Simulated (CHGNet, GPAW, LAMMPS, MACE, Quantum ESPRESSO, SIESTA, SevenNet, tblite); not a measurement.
# GPAW on Cd23Hg13Se20S16 with crystalline order left by the classical run (72 atoms): settings against a plane-wave reference, part 2 of 2

Wanted: GPAW inputs and outputs for Cd23Hg13Se20S16 with crystalline order left by the classical run (72 atoms), checked against a plane-wave reference.

Program: GPAW 26.7.0; the method stands at each step. Banners, paths, timers and routine set-up lines are dropped from the logs unmarked, and long logs keep their key lines alone; longer cuts are marked.

So far. Step 5 (PBE, plane waves 350 eV): Against the first run (14 %), the force difference from the reference is 7.9 %. Step 5 (PBE, plane waves 350 eV): The run ends at a pressure of -1.28 GPa, with forces up to 2.7 eV/Å.

## Step 6: PBE, LCAO szp(dzp), h 0.2 Å

Method: Kohn-Sham DFT, PBE, PAW, atomic orbitals (szp(dzp)).

Contents of run.py:

```python
import numpy as np
from ase.io import read
from gpaw import GPAW, FermiDirac

atoms = read("structure.xyz")
atoms.calc = GPAW(
    mode="lcao",
    basis="szp(dzp)",
    h=0.2,
    xc="PBE",
    kpts={"size": (1, 1, 1), "gamma": True},
    occupations=FermiDirac(0.05),
    maxiter=200,
    symmetry={"point_group": False},
    txt="gpaw.txt",
)
energy = atoms.get_potential_energy(force_consistent=True)
forces = atoms.get_forces()
print(f"energy {energy:.6f} eV")
print("forces (eV/A)")
for i, (a, f) in enumerate(zip(atoms, forces)):
    print(f"{i:4d} {a.symbol:2s} {f[0]:10.5f} {f[1]:10.5f} {f[2]:10.5f}")
print(f"Fermi level {atoms.calc.get_fermi_level():.4f} eV")
for k in range(len(atoms.calc.get_ibz_k_points())):
    for s in range(atoms.calc.get_number_of_spins()):
        e = atoms.calc.get_eigenvalues(kpt=k, spin=s)
        n = np.searchsorted(e, atoms.calc.get_fermi_level())
        print(f"k {k} spin {s} levels about the Fermi level:", np.round(e[max(n - 6, 0):n], 4).tolist(), "|", np.round(e[n:n + 6], 4).tolist())
```

Contents of structure.xyz:

```xyz
72
Lattice="12.49410 0.00000 0.00000 0.00000 12.49410 0.00000 0.00000 0.00000 12.49410" Properties=species:S:1:pos:R:3 pbc="T T T"
[... 72 atom lines left out: the same atoms as in the first run ...]
```

Run with:

```bash
$ OMP_NUM_THREADS=1 python run.py > output.txt
```

What it wrote:

```text
energy -150.972387 eV
forces (eV/A)
   0 Cd    0.04581   -0.05477   -0.17186
   1 Cd    0.13671    0.17654   -0.16561
   2 Cd    0.39064    0.24811   -0.21173
   3 Cd   -0.17315   -0.43822    0.30657
   4 Cd    0.50068    0.03787   -0.15861
   5 Cd    0.03212    0.29839   -0.00935
[...]
69 S    -0.30257   -0.79970    0.34060
  70 S    -0.20629   -0.42756    0.10082
  71 S    -0.12452   -0.26236    0.08402
Fermi level 4.1892 eV
k 0 spin 0 levels about the Fermi level: [3.5645, 3.6734, 3.7198, 3.8052, 4.0544, 4.1143] | [4.2451, 4.5697, 4.6785, 5.2472, 5.5143, 5.6891]
```

gpaw.txt:

```text
Input parameters:
  mode=LCAO(),
  basis={'default': 'szp(dzp)'},
  h=0.2,
  kpts=MonkhorstPack(size=(1, 1, 1), gamma=True),
  maxiter=200,
  occupations=Occupations(name='fermi-dirac', width=0.05, fixmagmom=False),
[... lines left out ...]
  Fermi-Dirac:
[... lines left out ...]
convergence criteria:
- Maximum [total energy] change in last 3 cyles: 0.0005 eV / valence electron
[... lines left out ...]
Converged in 14 steps
[... lines left out ...]
  Free energy:    -150.972387
[... lines left out ...]
Fermi level: 4.189
[... lines left out ...]
|        ... |               |           |
|        439 |        10.647 |     0.000 |
Gap: 0.131 eV
Transition (v -> c):
  (s=0, k=0, n=362, [0.00, 0.00, 0.00]) -> (s=0, k=0, n=363, [0.00, 0.00, 0.00])
No difference between direct/indirect transitions
```

Against the reference:

- r.m.s. force component: 0.4059 eV/Å
- r.m.s. difference of force components: 72.99 meV/Å
- longest difference of force vectors: 279.7 meV/Å
- force difference over r.m.s. force: 19.66 %
- slope of forces against the reference's: 1.078
- correlation of force components: 0.9863

This is a coarse setting, run to see what it loses.

Against the first run (14 %), the force difference from the reference is 20 %, with 795 basis functions against 1302: the smaller basis costs accuracy.

## Step 7: The ladder

Differences are against the plane-wave reference, forces as r.m.s. over components; share is that over the reference's r.m.s. force, slope the least-squares factor from reference forces to these. Total energies of different programs have different zeros and aren't compared.

| run | Δ force, r.m.s. (meV/Å) | share (%) | slope | Δ pressure (GPa) | cores | CPU time | memory (GiB) |
| --- | --- | --- | --- | --- | --- | --- | --- |
| reference | - | - | - | - | 1 | 48 min | 6.6 |
| GPAW PBE, LCAO dzp, h 0.2 Å | 50.6 | 13.6 | 1.064 | - | 1 | - | - |
| GPAW LDA, LCAO dzp, h 0.2 Å | 71.1 | 19.2 | 0.888 | - | 1 | - | - |
| GPAW PBE, grid h 0.24 Å (coarse) | 42.5 | 11.5 | 0.994 | - | 4 | - | - |
| GPAW PBE, plane waves 350 eV | 29.4 | 7.91 | 0.996 | -2.97 | 4 | - | - |
| GPAW PBE, LCAO szp(dzp), h 0.2 Å (coarse) | 73.0 | 19.7 | 1.078 | - | 1 | - | - |

Rows marked coarse were listed beforehand as settings not expected to be converged; some can still land near the reference.

CPU time is summed over cores on a shared host, where runs went side by side, so it is rough.

## Step 8: Outcome

```
nearest in forces : GPAW PBE, plane waves 350 eV, 7.9 %
```

What this shows: PBE on plane waves or a grid with other potentials, cutoffs or grids, coarse settings apart, differs from the reference by 7.9 % (GPAW PBE, plane waves 350 eV) of the r.m.s. force; potentials, valence shells or grid differ, and the table alone doesn't part them. The PBE run in local orbitals, coarse settings apart, differs by 14 % (GPAW PBE, LCAO dzp, h 0.2 Å); basis, grid and potentials can all enter. Rows with another functional or a dispersion term differ by 19 % (GPAW LDA, LCAO dzp, h 0.2 Å), which mixes the change of model with differences of basis and potentials. Runs with settings chosen to be coarse differ by 11 % (GPAW PBE, grid h 0.24 Å) to 20 % (GPAW PBE, LCAO szp(dzp), h 0.2 Å), their programs' other errors included. Of the electronic-structure runs, GPAW PBE, plane waves 350 eV comes nearest, at 7.9 %; its pressure misses by -3.0 GPa. In pressure, GPAW PBE, plane waves 350 eV misses by -3.0 GPa, at the same functional. The potentials hold different valence shells: 752 electrons in the reference, 726 in GPAW; this bears on differences. The reference's pressure holds the uncorrected Pulay stress of its 60 Ry basis, so small pressure differences, and their order, may be the reference's own error. The quench rate of 5 K/ps is many orders above laboratory rates, so the cell is likely richer in defects and strain than a real sample. The network of bonds at the start is that of the classical potential that made the cell, and needn't be the one that DFT or experiment would give. The reference's stress is far from hydrostatic: its diagonal is -1.3, 3.4, 3.0 GPa, compression counted positive. The reference's pressure of 1.7 GPa belongs to a cell and atoms that aren't relaxed at this level. The electronic-structure runs sample only Γ, in a cell whose shortest periodic width is 12 Å, which is coarse for a cell with partly filled levels. Spin–orbit coupling is left out, which matters for the levels of the heavy elements.

[Also dropped from logs without a mark: logging warnings of Python, and SIESTA's first energy breakdown and zero terms.]

[Logs are printed without paths, hosts, clocks, repeated set-up lines and the standing remarks that a program may print on its own settings, such as how far it seeks lower states.]

[Hosts, paths, dates, database ids (printed as entryN), source tags and the programs' standing remarks are cut or masked in the printed files.]

[This study's Quantum ESPRESSO runs used version 7.5.]
